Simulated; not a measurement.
# Al(100) / 2 layers Fe(100) / Al(100): conductance against the set of pseudopotentials, part 2 of 2

Aim: how far does the set of pseudopotentials move the conductance of Al(100) / 2 layers Fe(100) / Al(100), and what does each rung cost?

unnamed code; plane-wave DFT, PBE, JTH PAW files, collinear spin; ballistic transport by layer matching (Landauer), zero bias (the session's first sound run).

So far, junction conductance per cell (G₀): step 2 (rung 1, PBE JTH) 0.553; step 3 (PBE norm-conserving, cutoff 1224.51 eV) 0.547. Also lead conductance per cell (G₀): step 2 1.53; step 3 1.53.

## 4. Rung 3, cutoff 1224.51 eV

This rung of a ladder sets the set of pseudopotentials to nc-standard, with a cutoff of 1224.51 eV.

This step: plane-wave DFT, PBE, norm-conserving files (standard), collinear spin; ballistic transport by layer matching (Landauer), zero bias.

input.yaml reads:

```yaml
crystal:
  lattice:
    - [2.862347037, 0.0, 0.0]
    - [0.0, 2.862347037, 0.0]
    - [0.0, 0.0, 19.0667040112]
  atoms:
    - { symbol: Al, position: [0.0, 0.0, 0.0530764258] }
    - { symbol: Al, position: [0.5, 0.5, 0.1592292773] }
    - { symbol: Al, position: [0.0, 0.0, 0.2653821288] }
    - { symbol: Al, position: [0.5, 0.5, 0.3715349803] }
    - { symbol: Fe, position: [0.0, 0.0, 0.4623057031], spin: 3.0 }
    - { symbol: Fe, position: [0.5, 0.5, 0.5376942969], spin: 3.0 }
    - { symbol: Al, position: [0.0, 0.0, 0.6284650197] }
    - { symbol: Al, position: [0.5, 0.5, 0.7346178712] }
    - { symbol: Al, position: [0.0, 0.0, 0.8407707227] }
    - { symbol: Al, position: [0.5, 0.5, 0.9469235742] }
magnetization:
  spin_polarized: true
kpoints:
  mp_grid: { grid: [11, 11, 2] }
hamiltonian:
  xc: pbe
  pseudopotentials: { kind: nc, accuracy: standard }
scf:
  occupations: { method: fermi_dirac, width: 0.1 }
output:
  transmission:
    leads: [[0, 1]]
    kmesh: [16, 16]
    e_range: [-0.27, 0.27]
    de: 0.036
```

On the command line:

```bash
$ dft run input.yaml --threads 4 --pin off --max-ram 8192MiB --backend cpu --events-out ev --progress --plain --runs-dir out
```

Numbers of over 12 decimals in the logs are rounded to 6 here.

The log of the run:

```text
[...]
Crystal: 10 atoms, lattice volume = 156.214 Å³
Basis set: ecut = 1224.512381 eV, 15225 PW (Γ)
Bands: 41, of which v1, the nominal top of the filled ones, is band 28 counted from 1 (27 counted from 0)
Symmetry: 16 space group operations
[...]
k-points: 42 of 242
[...]
Starting moments: Σ|m| = 6 μB on 2 of 10 sites
[...]
points     : 45, standing for a mesh of 16 x 16
[...]
filled         : 0.1 meV under the level at which it is neutral
    channels       : 1.535156e0 up, 1.535156e0 down
[...]
slowest decay  : 0.0313 /Å at (0.5000, 0.4375)
  junction   : crystal 0 to crystal 0, 0.00 to 17.04 Å
    transmission   : 6.741088e-1 up, 4.854613e-1 down
[...]
resistance     : 1.1323e-3 Ω µm² beyond half of each lead's own
[key lines of the parts left out:]
SCF converged after 12 iterations
Magnetization: 4.2613 μB (30.1306 up, 25.8694 down)
Free energy (F): -7326.189447 eV
Fermi energy:    9.355181 eV
```

Elapsed: 10 min, on 4 threads of Arm Neoverse V2, shared host; peak memory 2.1 GiB; 38 min of CPU time.

Numbers from this step:

* free energy: -7326.1894 eV
* energy at zero smearing: -7326.0931 eV
* Fermi energy: 9.355 eV
* magnetization: 4.261 μB
* absolute magnetization: 5.045 μB
* step of the lead's potential: 15.5 meV
* ballistic conductance of the lead: 1.44e15 S/m²
* estimated errors of the lead's conductance: 0, 12.1, 0 % (band edges, k-mesh, distance from neutral)
* lead conductance per cell: 1.526 G₀
* conductance of the junction: 5.41e14 S/m²
* junction conductance per cell: 0.5722 G₀
* estimated errors of the junction's conductance: 0, 0, 18.4, 5.9, 0 % (energy step, band edges, k-mesh, leads' steps, distance from neutral)
* area resistance that the stack adds (contact term taken off, spin by spin): 1.132 fΩ m²

The conductance of the junction is 5.4e14 S/m², 4.6 % over the 5.2e14 S/m² of the last finished run, within the error estimates, leads' steps apart, of 18 and 18 %.

## 5. Rung 4, cutoff 900 eV

This rung of a ladder sets the set of pseudopotentials to dft, with a cutoff of 900 eV.

This step: plane-wave DFT, PBE, PAW files, collinear spin; ballistic transport by layer matching (Landauer), zero bias.

Changes to input.yaml since step 4:

```diff
@@ -22,3 +22,3 @@
   xc: pbe
-  pseudopotentials: { kind: nc, accuracy: standard }
+  pseudopotentials: { kind: paw, source: dft }
 scf:
```

The log of the run:

```text
[...]
Crystal: 10 atoms, lattice volume = 156.214 Å³
Basis set: ecut = 900 eV, 9457 PW (Γ)
Bands: 76, of which v1, the nominal top of the filled ones, is band 60 counted from 1 (59 counted from 0)
Symmetry: 16 space group operations
[...]
k-points: 42 of 242
[...]
Starting moments: Σ|m| = 6 μB on 2 of 10 sites
[...]
points     : 45, standing for a mesh of 16 x 16
[...]
filled         : 1.9 meV under the level at which it is neutral
    channels       : 1.535156e0 up, 1.535156e0 down
[...]
slowest decay  : 0.0309 /Å at (0.5000, 0.4375)
  junction   : crystal 0 to crystal 0, 0.00 to 17.04 Å
    transmission   : 6.452853e-1 up, 5.135512e-1 down
[...]
resistance     : 1.2000e-3 Ω µm² beyond half of each lead's own
[key lines of the parts left out:]
SCF converged after 12 iterations
Magnetization: 3.9744 μB (61.9872 up, 58.0128 down)
Free energy (F): -28414.642418 eV
Fermi energy:    11.157883 eV
```

The job ended after 4.5 min (4 threads; peak memory 2.3 GiB; 17 min of CPU time).

This step gave:

```
free energy                                                                : -28414.6424 eV
energy at zero smearing                                                    : -28414.5459 eV
Fermi energy                                                               : 11.16 eV
magnetization                                                              : 3.974 μB
absolute magnetization                                                     : 4.665 μB
step of the lead's potential                                               : 15.1 meV
lead conductance per cell                                                  : 1.528 G₀
conductance of the junction                                                : 5.24e14 S/m²
junction conductance per cell                                              : 0.5545 G₀
estimated errors of the junction's conductance                             : 0.3, 0, 17.7, 6.2, 0.1 % (energy step, band edges, k-mesh, leads' steps, distance from neutral)
area resistance that the stack adds (contact term taken off, spin by spin) : 1.2 fΩ m²
```

The conductance of the junction is 5.2e14 S/m², 3.1 % under the 5.4e14 S/m² of the last finished run, within the error estimates, leads' steps apart, of 18 and 18 %.

## 6. The ladder

Times are for 4 threads of Arm Neoverse V2, shared host. The runs compared:

```tsv
no.	rung	conductance of the junction (S/m²)	area resistance that the stack adds (contact term taken off, spin by spin) (fΩ m²)	time	memory (GiB)
1	jth	5.23e14	1.205	12 min	2.5
2	nc-default	5.17e14	1.223	10 min	2.1
3	nc-standard	5.41e14	1.132	10 min	2.1
4	dft	5.24e14	1.2	4.5 min	2.3
```

The runs together, line t_junction_0_up. Table of t_junction_0_up by energy, zero at the Fermi level:

```tsv
energy (eV)	jth	nc-default	nc-standard	dft
-0.270	0.578	0.579	0.599	0.581
-0.234	0.587	0.585	0.599	0.587
-0.198	0.582	0.588	0.610	0.588
-0.162	0.576	0.578	0.622	0.579
-0.126	0.571	0.570	0.636	0.571
-0.090	0.576	0.574	0.645	0.575
-0.054	0.572	0.569	0.620	0.572
-0.018	0.595	0.591	0.626	0.592
0.018	0.645	0.644	0.674	0.645
0.054	0.642	0.643	0.685	0.646
0.090	0.650	0.647	0.673	0.649
0.126	0.678	0.675	0.688	0.675
0.162	0.678	0.684	0.711	0.684
0.198	0.685	0.683	0.731	0.685
0.234	0.708	0.704	0.774	0.706
0.270	0.734	0.729	0.773	0.730
```

## 7. What came out

- conductance, set of pseudopotentials jth: 0.5225×10¹⁵ S/m²
- conductance, set of pseudopotentials nc-default: 0.5173×10¹⁵ S/m²
- conductance, set of pseudopotentials nc-standard: 0.5412×10¹⁵ S/m²
- conductance, set of pseudopotentials dft: 0.5244×10¹⁵ S/m²

In words: Over the ladder the conductance spans 4.6 %. The choices span 4.6 % in the conductance and a factor of 2.5 in time; none of them is the reference. One magnetic start was tried, and the two spins conduct in parallel without mixing. The program's error estimate for the conductance, leads' steps apart, is near 18 %.

[Logs are printed without paths, hosts, clocks, repeated set-up lines and the standing remarks that a program may print on its own settings, such as how far it seeks lower states.]

[Hosts, paths, dates, database ids (printed as entryN), source tags and the programs' standing remarks are cut or masked in the printed files.]
